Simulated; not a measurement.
## Rh-Ir-Ir-Ir-Rh stack of (111) layers: electron–phonon coupling and resistivity

Question: is the lattice of Rh-Ir-Ir-Ir-Rh stack of (111) layers stable, and if so, what are its coupling constant and resistivity?

Main program and level: unnamed code; DFT LDA, scalar-relativistic, plane waves, PAW; PAW set soft_1.

### Step 1. Starting point

The cell holds 5 atoms: 2 Rh and 3 Ir. Cell: a = 2.715 Å, b = 2.715 Å, c = 19.868 Å, α = 90.0°, β = 90.0°, γ = 120.0°. Vacuum lies along c.

### Step 2. Rough relaxation

Large forces or a large pressure at the start call for a first relaxation with loose thresholds.

Contents of input.yaml:

```yaml
crystal:
  lattice:
    - [2.71529, 0.0, 0.0]
    - [-1.35765, 2.35151, 0.0]
    - [0.0, 0.0, 19.8681]
  atoms:
    - { symbol: Rh, position: [0.0, 0.0, 0.27682566] }
    - { symbol: Ir, position: [0.33333333, 0.66666667, 0.38841283] }
    - { symbol: Ir, position: [0.66666667, 0.33333333, 0.5] }
    - { symbol: Ir, position: [0.0, 0.0, 0.61158717] }
    - { symbol: Rh, position: [0.33333333, 0.66666667, 0.72317434] }
  periodic: [true, true, false]
kpoints:
  mp_grid: { grid: [9, 9, 1] }
hamiltonian:
  xc: lda
  pseudopotentials: { kind: paw, paw: { folder: soft_1 }, xc_functional: pbe }
scf:
  occupations: { method: gaussian, width: 0.1 }
output:
  forces: true
  stress: true
  eigenvalues: true
relax:
  adjacent_minimum: "off"
  f_tol: 0.05
  max_steps: 80
  cell: { stress_2d_tol: 0.02 }
```

Launch:

```console
dft run input.yaml --threads 4 --pin off --max-ram 12288MiB --backend cpu --events-out ev --progress --plain --runs-dir out
```

Numbers of over 12 decimals in the logs are rounded to 6 here.

The program printed:

```text
Warning: crystal.periodic: the lattice vector that does not repeat stood 0.000° off the slab's normal, 19.868 Å along it as the deck builds it. The run solves the slab on a vector along the normal, 41.536 Å long, with every atom where it was (on the deck's vector they left 11.00 Å outside them, and the widest stretch free of ions among them is 2.22 Å). A fractional position that the run reports is one of the run's ce [...]
The last accepted step is kept in <dir> (removed where the run ends without a failure and the disk answers)
crystal.periodic: the lattice vector that does not repeat stood 0.000° off the slab's normal, 19.868 Å along it as the deck builds it. The run solves the slab on a vector along the normal, 41.536 Å long, with every atom where it was (on the deck's vector they left 11.00 Å outside them, and the widest stretch free of ions among them is 2.22 Å). A fractional position that the run reports is one of the run's cell, which [...]
Engine: dft, aarch64-unknown-linux-gnu
Pseudopotentials: kind: paw
Pseudopotential: Rh, paw, valence charge 17, recommended cutoff 420 eV (normal), soft_1/Rh.paw
Pseudopotential: Ir, paw, valence charge 17, recommended cutoff 420 eV (normal), soft_1/Ir.paw
Functional definition: SPW92
  exchange = slater_x
  correlation = pw_c
Crystal: 5 atoms, lattice volume = 265.210 Å³
Basis set: ecut = 420 eV, 5233 PW (Γ)
Bands: 51, of which v1, the nominal top of the filled ones, is band 43 counted from 1 (42 counted from 0)
Symmetry: 12 space group operations
Space group: P-3m1 (ITA 164), of the structure as read, at distance tolerance 6.4e-5 Å
k-points: 12 of 81
Non-local potential: Rh, projectors of the file, l = 0: 3, l = 1: 2, l = 2: 2, l = 3: 1
Non-local potential: Ir, projectors of the file, l = 0: 3, l = 1: 2, l = 2: 2, l = 3: 1
PAW form: soft (Blöchl's): semilocal exchange-correlation on the pseudo side does not see the compensation charge
PAW frozen core: Rh, regenerated for the run's functional, and the local potential with it (the file was generated under x = pbe(κ = 0.804, μ = 0.219515), c = pbe(β = 0.066725))
PAW frozen core: Ir, regenerated for the run's functional, and the local potential with it (the file was generated under x = pbe(κ = 0.804, μ = 0.219515), c = pbe(β = 0.066725))
PAW one-centre angular grid: Rh, 590 points (default); XC on 64 Gauss nodes
PAW one-centre angular grid: Ir, 590 points (default); XC on 64 Gauss nodes
Initial density: superposition of atomic densities (neutral atoms: chi_scale 0, normalization atom)
Initial wavefunctions: pseudopotential atomic-orbital guess
Functional: x = slater, c = lda
SCF iter   1: F=—  HF=-47551.267563 eV  |F-HF|=—  |Δ(HF+E_count)|=         —  Δρ=6.80e-2  dr2=6.08e1  ethr=3.10e-3  ⟨swp⟩=17.3  Hψ=4619  notcnv=0  defer=2
preconditioner: auto → LDOS  [metal: Δε(μ)=0.019 eV  Ē_g=6.212 eV  σ=0.100 eV  W_gap=0.11  n_scr=28 (ndim 8)  ℏωp=15.3 eV  f_vac=0.692  D(μ)=6.36/eV (n_scr^D=26)  β→1.0]
SCF iter   2: F=—  HF=-47550.872127 eV  |F-HF|=—  |Δ(HF+E_count)|=   3.95e-1  Δρ=5.67e-2  dr2=1.34e1  ethr=3.10e-3  ⟨swp⟩=4.1  Hψ=1825  notcnv=0  defer=10
SCF iter   3: F=—  HF=-47548.800727 eV  |F-HF|=—  |Δ(HF+E_count)|=    2.07e0  Δρ=7.22e-3  dr2=1.60e-1  ethr=3.10e-3  ⟨swp⟩=3.2  Hψ=1511  notcnv=0  defer=13
SCF iter   4: F=—  HF=-47548.807270 eV  |F-HF|=—  |Δ(HF+E_count)|=   6.54e-3  Δρ=2.77e-3  dr2=4.40e-2  ethr=1.89e-4  ⟨swp⟩=3.2  Hψ=1482  notcnv=0  defer=13
SCF iter   5: F=—  HF=-47548.800824 eV  |F-HF|=—  |Δ(HF+E_count)|=   6.45e-3  Δρ=9.67e-4  dr2=2.17e-3  ethr=5.18e-5  ⟨swp⟩=3.6  Hψ=1271  notcnv=0  defer=13
SCF iter   6: F=—  HF=-47548.801035 eV  |F-HF|=—  |Δ(HF+E_count)|=   2.11e-4  Δρ=7.24e-4  dr2=3.78e-3  ethr=2.55e-6  ⟨swp⟩=3.8  Hψ=1529  notcnv=0  defer=13
SCF iter   7: F=—  HF=-47548.800922 eV  |F-HF|=—  |Δ(HF+E_count)|=   1.13e-4  Δρ=1.66e-4  dr2=2.44e-4  ethr=2.55e-6  ⟨swp⟩=2.1  Hψ=858  notcnv=0  defer=13
SCF iter   8: F=—  HF=-47548.800931 eV  |F-HF|=—  |Δ(HF+E_count)|=   9.26e-6  Δρ=5.44e-5  dr2=1.69e-5  ethr=2.88e-7  ⟨swp⟩=3.5  Hψ=1290  notcnv=0  defer=13
SCF iter   9: F=—  HF=-47548.801271 eV  |F-HF|=—  |Δ(HF+E_count)|=   3.39e-4  Δρ=3.12e-5  dr2=1.34e-5  ethr=1.99e-8  ⟨swp⟩=3.6  Hψ=1450  notcnv=0  defer=13
SCF iter  10: F=—  HF=-47548.801272 eV  |F-HF|=—  |Δ(HF+E_count)|=   7.33e-7  Δρ=2.53e-5  dr2=6.59e-6  ethr=1.57e-8  ⟨swp⟩=1.7  Hψ=762  notcnv=0  defer=13
SCF iter  11: F=—  HF=-47548.801271 eV  |F-HF|=—  |Δ(HF+E_count)|=   1.99e-7  Δρ=7.39e-6  dr2=6.73e-7  ethr=7.75e-9  ⟨swp⟩=1.5  Hψ=673  notcnv=0  defer=13
SCF iter  12: F=-47548.801272 eV  HF=-47548.801272 eV  |F-HF|=7.35e-9  |Δ(HF+E_count)|=   1.25e-7  Δρ=2.90e-6  dr2=4.80e-8  ethr=1.18e-10  ⟨swp⟩=18.5  Hψ=4324  notcnv=0
SCF 1 converged in 12 iterations: F = -47548.801272 eV  dr2 = 4.80e-8
  greatest PAW one-centre occupation: 1.000 electrons in one spin orbital (limit 2), on the Ir atom at site 3 (counted from 0), in its partial waves of l = 0
relax step   1: F+E_penalty+E_count = -47548.80127153 eV  Δ(F+E_penalty+E_count) = +0.000e0 eV  max|allowed force component| = 9.835e-1 eV/Å  Δτ_max = 0.0000 Å  P = -20.571 N/m  Ω = 265.210 Å³  fix = [c, alpha, beta]  reactions: c -0.000 N/m  (12 SCF iters, dr2 threshold 1.00e-7 eV, accepted)
Crystal: 5 atoms, lattice volume = 246.263 Å³
Basis set: ecut = 420 eV, 4933 PW (Γ)
Initial density: handed on by an earlier stage of this run
Initial wavefunctions: those handed on with the density
SCF iter   1: F=—  HF=-47548.869576 eV  |F-HF|=—  |Δ(HF+E_count)|=         —  Δρ=1.87e-2  dr2=3.78e0  ethr=3.10e-3  ⟨swp⟩=18.4  Hψ=3899  notcnv=0  defer=4
preconditioner: auto → LDOS  [metal: Δε(μ)=0.078 eV  Ē_g=6.939 eV  σ=0.100 eV  W_gap=0.39  n_scr=30 (ndim 8)  ℏωp=15.9 eV  f_vac=0.705  D(μ)=3.35/eV (n_scr^D=20)  β→1.0]
SCF iter   2: F=—  HF=-47549.022909 eV  |F-HF|=—  |Δ(HF+E_count)|=   1.53e-1  Δρ=2.52e-2  dr2=7.97e0  ethr=3.10e-3  ⟨swp⟩=3.6  Hψ=1155  notcnv=0  defer=14
SCF iter   3: F=—  HF=-47548.753150 eV  |F-HF|=—  |Δ(HF+E_count)|=   2.70e-1  Δρ=7.63e-3  dr2=4.23e-1  ethr=3.10e-3  ⟨swp⟩=2.7  Hψ=879  notcnv=0  defer=14
SCF iter   4: F=—  HF=-47548.773035 eV  |F-HF|=—  |Δ(HF+E_count)|=   1.99e-2  Δρ=5.06e-3  dr2=7.82e-2  ethr=4.97e-4  ⟨swp⟩=3.2  Hψ=1417  notcnv=0  defer=17
SCF iter   5: F=—  HF=-47548.758143 eV  |F-HF|=—  |Δ(HF+E_count)|=   1.49e-2  Δρ=2.31e-3  dr2=1.50e-2  ethr=9.20e-5  ⟨swp⟩=3.3  Hψ=1270  notcnv=0  defer=17
SCF iter   6: F=—  HF=-47548.755826 eV  |F-HF|=—  |Δ(HF+E_count)|=   2.32e-3  Δρ=8.53e-4  dr2=2.54e-3  ethr=1.76e-5  ⟨swp⟩=3.4  Hψ=1329  notcnv=0  defer=17
[...]
SCF iter  10: F=—  HF=-47549.045787 eV  |F-HF|=—  |Δ(HF+E_count)|=   2.19e-8  Δρ=1.59e-6  dr2=6.60e-9  ethr=1.71e-10  ⟨swp⟩=3.3  Hψ=1408  notcnv=0  defer=12
SCF iter  11: F=—  HF=-47549.045787 eV  |F-HF|=—  |Δ(HF+E_count)|=   6.67e-9  Δρ=4.57e-7  dr2=8.66e-10  ethr=7.77e-12  ⟨swp⟩=4.2  Hψ=1604  notcnv=0  defer=12
SCF iter  12: F=—  HF=-47549.045787 eV  |F-HF|=—  |Δ(HF+E_count)|=  6.18e-10  Δρ=1.58e-7  dr2=7.68e-11  ethr=1.02e-12  ⟨swp⟩=3.6  Hψ=1274  notcnv=0  defer=12
SCF iter  13: F=—  HF=-47549.045787 eV  |F-HF|=—  |Δ(HF+E_count)|=  9.90e-10  Δρ=6.47e-8  dr2=5.66e-11  ethr=1.00e-12  ⟨swp⟩=1.5  Hψ=692  notcnv=0  defer=12
SCF iter  14: F=—  HF=-47549.045787 eV  |F-HF|=—  |Δ(HF+E_count)|=  2.69e-10  Δρ=2.21e-8  dr2=2.53e-12  ethr=1.00e-12  ⟨swp⟩=1.4  Hψ=686  notcnv=0  defer=12
SCF iter  15: F=-47549.045787 eV  HF=-47549.045787 eV  |F-HF|=4.07e-10  |Δ(HF+E_count)|=  3.93e-10  Δρ=2.00e-8  dr2=8.88e-13  ethr=1.00e-12  ⟨swp⟩=20.0  Hψ=4676  notcnv=0
SCF 3 converged in 15 iterations: F = -47549.045787 eV  dr2 = 8.88e-13
relax step   3: F+E_penalty+E_count = -47549.04578746 eV  Δ(F+E_penalty+E_count) = -2.445e-1 eV  max|allowed force component| = 1.952e-1 eV/Å  Δτ_max = 0.0775 Å  P = -2.807 N/m  Ω = 256.484 Å³  energy of the carried Pulay correction = +8.942e-4 eV  fix = [c, alpha, beta]  reactions: c -0.000 N/m  (15 SCF iters, accepted)
[...]
relax step   4: F+E_penalty+E_count = -47549.05084976 eV  Δ(F+E_penalty+E_count) = -5.062e-3 eV  max|allowed force component| = 5.241e-2 eV/Å  Δτ_max = 0.0089 Å  P = +0.152 N/m  Ω = 255.190 Å³  energy of the carried Pulay correction = +1.029e-3 eV  fix = [c, alpha, beta]  reactions: c +0.000 N/m  (8 SCF iters, dr2 threshold 5.00e-7 eV, accepted)
[...]
relax step   5: F+E_penalty+E_count = -47549.05118919 eV  Δ(F+E_penalty+E_count) = -3.394e-4 eV  max|allowed force component| = 3.463e-3 eV/Å  Δτ_max = 0.0058 Å  P = -0.017 N/m  Ω = 255.398 Å³  energy of the carried Pulay correction = +1.008e-3 eV  fix = [c, alpha, beta]  reactions: c -0.000 N/m  (6 SCF iters, dr2 threshold 1.72e-7 eV, accepted)
Initial wavefunctions: pseudopotential atomic-orbital guess (no wavefunctions were taken with the density)
iter 1 solved again at ethr=4.62e-7 eV; its pass at ethr=3.10e-3 eV (dr2=3.93e-4 eV) is discarded
SCF iter   1: F=—  HF=-47549.049790 eV  |F-HF|=—  |Δ(HF+E_count)|=         —  Δρ=3.98e-5  dr2=6.66e-7  ethr=4.62e-7  ⟨swp⟩=7.1  Hψ=7747  notcnv=0
preconditioner: auto → LDOS  [metal: Δε(μ)=0.060 eV  Ē_g=6.419 eV  σ=0.100 eV  W_gap=0.31  n_scr=30 (ndim 8)  ℏωp=15.6 eV  f_vac=0.699  D(μ)=4.80/eV (n_scr^D=24)  β→1.0]
SCF iter   2: F=—  HF=-47549.050124 eV  |F-HF|=—  |Δ(HF+E_count)|=   3.34e-4  Δρ=7.88e-6  dr2=3.06e-7  ethr=7.83e-10  ⟨swp⟩=5.4  Hψ=2113  notcnv=0
SCF iter   3: F=—  HF=-47549.050124 eV  |F-HF|=—  |Δ(HF+E_count)|=   1.15e-9  Δρ=4.90e-6  dr2=1.19e-7  ethr=3.60e-10  ⟨swp⟩=4.0  Hψ=1607  notcnv=0
SCF iter   4: F=—  HF=-47549.050124 eV  |F-HF|=—  |Δ(HF+E_count)|=   6.72e-9  Δρ=2.19e-6  dr2=1.57e-8  ethr=1.40e-10  ⟨swp⟩=1.9  Hψ=849  notcnv=0
SCF iter   5: F=—  HF=-47549.050124 eV  |F-HF|=—  |Δ(HF+E_count)|=  3.64e-10  Δρ=3.47e-7  dr2=2.14e-9  ethr=1.85e-11  ⟨swp⟩=3.8  Hψ=1394  notcnv=0
SCF iter   6: F=—  HF=-47549.050124 eV  |F-HF|=—  |Δ(HF+E_count)|=  2.18e-11  Δρ=1.31e-7  dr2=7.70e-11  ethr=2.52e-12  ⟨swp⟩=3.6  Hψ=1295  notcnv=0
SCF iter   7: F=—  HF=-47549.050124 eV  |F-HF|=—  |Δ(HF+E_count)|=  8.00e-11  Δρ=6.89e-8  dr2=4.33e-11  ethr=1.00e-12  ⟨swp⟩=2.2  Hψ=874  notcnv=0
SCF iter   8: F=—  HF=-47549.050124 eV  |F-HF|=—  |Δ(HF+E_count)|=  1.16e-10  Δρ=2.95e-8  dr2=6.76e-12  ethr=1.00e-12  ⟨swp⟩=1.2  Hψ=676  notcnv=0
SCF iter   9: F=—  HF=-47549.050124 eV  |F-HF|=—  |Δ(HF+E_count)|=  7.28e-12  Δρ=2.65e-8  dr2=4.72e-12  ethr=1.00e-12  ⟨swp⟩=15.4  Hψ=4522  notcnv=0
SCF iter  10: F=-47549.050124 eV  HF=-47549.050124 eV  |F-HF|=3.49e-10  |Δ(HF+E_count)|=  1.53e-10  Δρ=2.16e-8  dr2=1.79e-12  ethr=1.00e-12  ⟨swp⟩=7.8  Hψ=3613  notcnv=0
SCF 6 converged in 10 iterations: F = -47549.050124 eV  dr2 = 1.79e-12
relax step   6: F+E_penalty+E_count = -47549.05012404 eV  Δ(F+E_penalty+E_count) = +1.065e-3 eV  max|allowed force component| = 3.497e-3 eV/Å  Δτ_max = 0.0000 Å  P = -0.010 N/m  Ω = 255.398 Å³  fix = [c, alpha, beta]  reactions: c -0.000 N/m  stress off target by 9.50e-3 N/m on what of the cell is left free  SCF on the basis re-selected at this cell (its energy is not comparable with the rows above)  (10 SCF iters)
basis re-selected at this cell: Δ(F+E_penalty+E_count) = +1.065e-3 eV, ΔP = +0.007 N/m vs the last step (what re-selecting the basis moved, of the pressure what is left beyond the Pulay correction that the steps carried, after the strain that the cell walked since its last selection, with what the two solves' SCF thresholds leave and, on support functions, any second-order correction that the steps lacked; it is no measure of the basis error at this ecutwfc). The dense FFT grid was sized anew with the basis: this SCF ran on 18×18×288 points, the steps before it on 20×20×288, so part of this shift can come from that change (see relax.cell in the input reference). [rest of the remark cut]
SCF converged after 10 iterations
Free energy (F): -47549.050124 eV
Harris-Foulkes:  -47549.050124 eV  (|F-HF|=3.49e-10)
Internal energy: -47549.026121 eV  (E = F + TS)
E sigma→0 (E₀):  -47549.038123 eV
Entropy (-TS):   -0.024003 eV (-4.801 meV/atom)
Fermi energy:    -5.515795 eV
--- Per-component energies (eV) ---
  E_band       = -2957.571619
  E_kinetic    = 2700.765121
  E_local      = -729381.758235  (includes V_loc(G=0)·N_el)
  E_nonlocal   = 1201.959714
  E_hartree    = 362621.670067
  E_xc         = -1089.347560
  E_vxc        = -1276.503896  (∫ρ·V_xc dr)
  E_paw        = -33944.022414  (= ΣΔE_a)
  E_vpaw       = -1445.375295  (= ΣTr[D̂ρ^β])
  E_aug_tail   = 0.000928  (compensation charges beyond the density's cutoff)
  E_ewald      = 350339.226243
  E_core_change = 2.480013  (= ΣΔE_core)
  E_smearing   = -0.024003  (= −TS)
  E_closure    = -0.000000  (closes the sum)
  Σ components = -47549.050124   (vs F -47549.050124, Δ=0.00e0)
--- Forces (eV/Å), atoms counted from 1 ---
  atom   1  Rh    -0.00000000     0.00000000     0.00023922
  atom   2  Ir    -0.00000000     0.00000000     0.00349692
  atom   3  Ir    -0.00000000    -0.00000000     0.00000000
  atom   4  Ir     0.00000000    -0.00000000    -0.00349692
  atom   5  Rh     0.00000000     0.00000000    -0.00023922
  max |Σ_I F_I| component: 5.78e-18 eV/Å
--- 2D stress c σ (N/m, compression-positive) ---
       -0.009500       0.000000      -0.000000
        0.000000      -0.009500       0.000000
       -0.000000       0.000000      -0.000000
  P = ½ c Tr σ = -0.0095 N/m
--- Band table (eV; the first three rows and the last of 12) ---
  k-point 0: bands = [... 39 lower, -6.6574, -6.6574, -6.5158, -6.5158, -6.0823, -6.0823, -5.5729, -5.3018, ... 4 higher]
  k-point 1: bands = [... 39 lower, -7.1500, -7.0012, -6.7424, -6.6196, -6.4626, -6.0600, -6.0313, -5.2643, ... 4 higher]
  k-point 2: bands = [... 39 lower, -7.3792, -7.0507, -6.7281, -6.7095, -6.3474, -5.9291, -5.5127, -5.2134, ... 4 higher]
  k-point 11: bands = [... 39 lower, -6.5879, -5.5769, -5.5769, -4.9894, -4.9054, -4.9054, 0.4044, 0.4044, ... 4 higher]
--- Relaxed structure (5 steps of the walk, 4 accepted, 1 SCFs on fresh bases) ---
  F+E_penalty+E_count = -47549.05012404 eV   max|allowed force component| = 3.497e-3 eV/Å   (the final SCF, on the basis selected at the relaxed cell)
  cell:  # Å, volume = 255.3979 Å³
    - [2.664588, 2.8328472693953006e-6, 0]
    - [-1.332296, 2.307599, 0]
    - [0, 0, 41.536200418216]
  atoms:
    - { symbol: Rh, position: [-2.7755577159983615e-17, -4.174390123763367e-17, 0.134637] }
    - { symbol: Ir, position: [0.333333, 0.666667, 0.186195] }
    - { symbol: Ir, position: [0.666667, 0.333333, 0.239166] }
    - { symbol: Ir, position: [-2.7755575334375666e-17, -3.876967013794002e-17, 0.292137] }
    - { symbol: Rh, position: [0.333333, 0.666667, 0.343695] }
```

Run time: 22 s. Hardware: 4 threads of Arm Neoverse V2, shared host; peak memory 0.66 GiB.

Step by step:

```csv
step,energy less that of the first step (eV),largest force component (eV/Å),volume (Å³)
1,0.0000,0.9835,265.21
2,0.0453,1.3912,246.26
3,-0.2445,0.1952,256.48
4,-0.2496,0.0524,255.19
5,-0.2499,0.0035,255.40
6*,-0.2489,0.0035,255.40
```

Relaxation steps marked * repeat the geometry before them on a plane-wave basis chosen anew for their cell, so energy and pressure can jump there. Relaxation step 2 was tried and not accepted.

Forces are held to the 12 operations that the run works with; a distortion that breaks them can't arise in this run.

```csv
cell as run,before,after,change
a (Å),2.715,2.665,-1.9 %
b (Å),2.715,2.665,-1.9 %
```

The atoms that moved most (Å, along periodic axes as changes of fractional coordinates times the final cell, across vacuum about the mean position):

```csv
atom,dx,dy,dz,length
Rh1,0.000,0.000,0.092,0.092
Rh5,0.000,0.000,-0.092,0.092
Ir2,0.000,0.000,0.017,0.017
Ir4,0.000,0.000,-0.017,0.017
```

The relaxed structure:

```xyz
5
Lattice="2.6646 0.0000 0.0000 -1.3323 2.3076 0.0000 0.0000 0.0000 41.5362" Properties=species:S:1:pos:R:3
Rh    0.0000    0.0000    5.5923
Ir    0.0000    1.5384    7.7338
Ir    1.3323    0.7692    9.9341
Ir    0.0000    0.0000   12.1343
Rh    0.0000    1.5384   14.2758
```

This step gave:

| Item | Value |
| --- | --- |
| metallic on mesh | yes |
| gap on the k-mesh | 0 eV |

The relaxation ends with a largest force component of 0.0035 eV/Å.

### Step 3. Relaxation

Lattice constant and positions set the bands and the force constants, so the cell is relaxed first.

input.yaml, the sections that differ from step 2:

```yaml
crystal:
  lattice:
    - [2.6645875402, 2.8328e-06, 0.0]
    - [-1.3322962234, 2.307599084, 0.0]
    - [0.0, 0.0, 41.5362004182]
  atoms:
    - { symbol: Rh, position: [0.0, 0.0, 0.1346368222] }
    - { symbol: Ir, position: [0.3333333333, 0.6666666667, 0.1861950457] }
    - { symbol: Ir, position: [0.6666666667, 0.3333333333, 0.2391660744] }
    - { symbol: Ir, position: [0.0, 0.0, 0.2921371031] }
    - { symbol: Rh, position: [0.3333333333, 0.6666666667, 0.3436953266] }
  periodic: [true, true, false]
kpoints:
  mp_grid: { grid: [12, 12, 1] }
relax:
  adjacent_minimum: "off"
  f_tol: 0.005
  max_steps: 80
  cell: { stress_2d_tol: 0.02 }
# hamiltonian, scf, output: as in step 2
```

The program printed:

```text
[the first part of the log is left out]
  E_core_change = 2.480013  (= ΣΔE_core)
  E_smearing   = -0.026035  (= −TS)
  E_closure    = -0.000000  (closes the sum)
  Σ components = -47549.063266   (vs F -47549.063266, Δ=0.00e0)
--- Forces (eV/Å), atoms counted from 1 ---
  atom   1  Rh    -0.00000000    -0.00000000    -0.00083154
  atom   2  Ir    -0.00000000     0.00000000     0.00130941
  atom   3  Ir    -0.00000000    -0.00000000     0.00000000
  atom   4  Ir     0.00000000    -0.00000000    -0.00130941
[...]
P = ½ c Tr σ = 0.0029 N/m
--- Band table (eV; the first three rows and the last of 19) ---
[...]
--- Relaxed structure (3 steps of the walk, 3 accepted, 1 SCFs on fresh bases) ---
[...]
cell:  # Å, volume = 255.0332 Å³
    - [2.662684, 2.8307897645116526e-6, 0]
    - [-1.331344, 2.305951, 0]
    - [0, 0, 41.5362004182]
  atoms:
[...]
- { symbol: Ir, position: [0.333333, 0.666667, 0.186116] }
    - { symbol: Ir, position: [0.666667, 0.333333, 0.2391660744] }
[...]
- { symbol: Rh, position: [0.333333, 0.666667, 0.343830] }
```

The job ended after 21 s (4 threads; peak memory 0.71 GiB; 81 s of CPU time).

Relaxation path:

```csv
step,energy less that of the first step (eV),largest force component (eV/Å),volume (Å³)
1,0.0000,0.0180,255.40
2,-0.0001,0.0358,254.77
3,-0.0003,0.0013,255.03
4,-0.0003,0.0013,255.03
```

The log counts 1 steps on a newly chosen plane-wave basis, not all of them marked here; energy and pressure can jump at such steps.

```csv
cell as run,before,after,change
a (Å),2.665,2.663,-0.1 %
b (Å),2.665,2.663,-0.1 %
```

Final coordinates:

```xyz
5
Lattice="2.6627 0.0000 0.0000 -1.3313 2.3060 0.0000 0.0000 0.0000 41.5362" Properties=species:S:1:pos:R:3
Rh    0.0000    0.0000    5.5867
Ir    0.0000    1.5373    7.7306
Ir    1.3313    0.7687    9.9340
Ir    0.0000    0.0000   12.1375
Rh    0.0000    1.5373   14.2814
```

[end of part 1 of 4]

[Logs are printed without paths, hosts, clocks, repeated set-up lines and the standing remarks that a program may print on its own settings, such as how far it seeks lower states.]

[Hosts, paths, dates, database ids (printed as entryN), source tags and the programs' standing remarks are cut or masked in the printed files.]
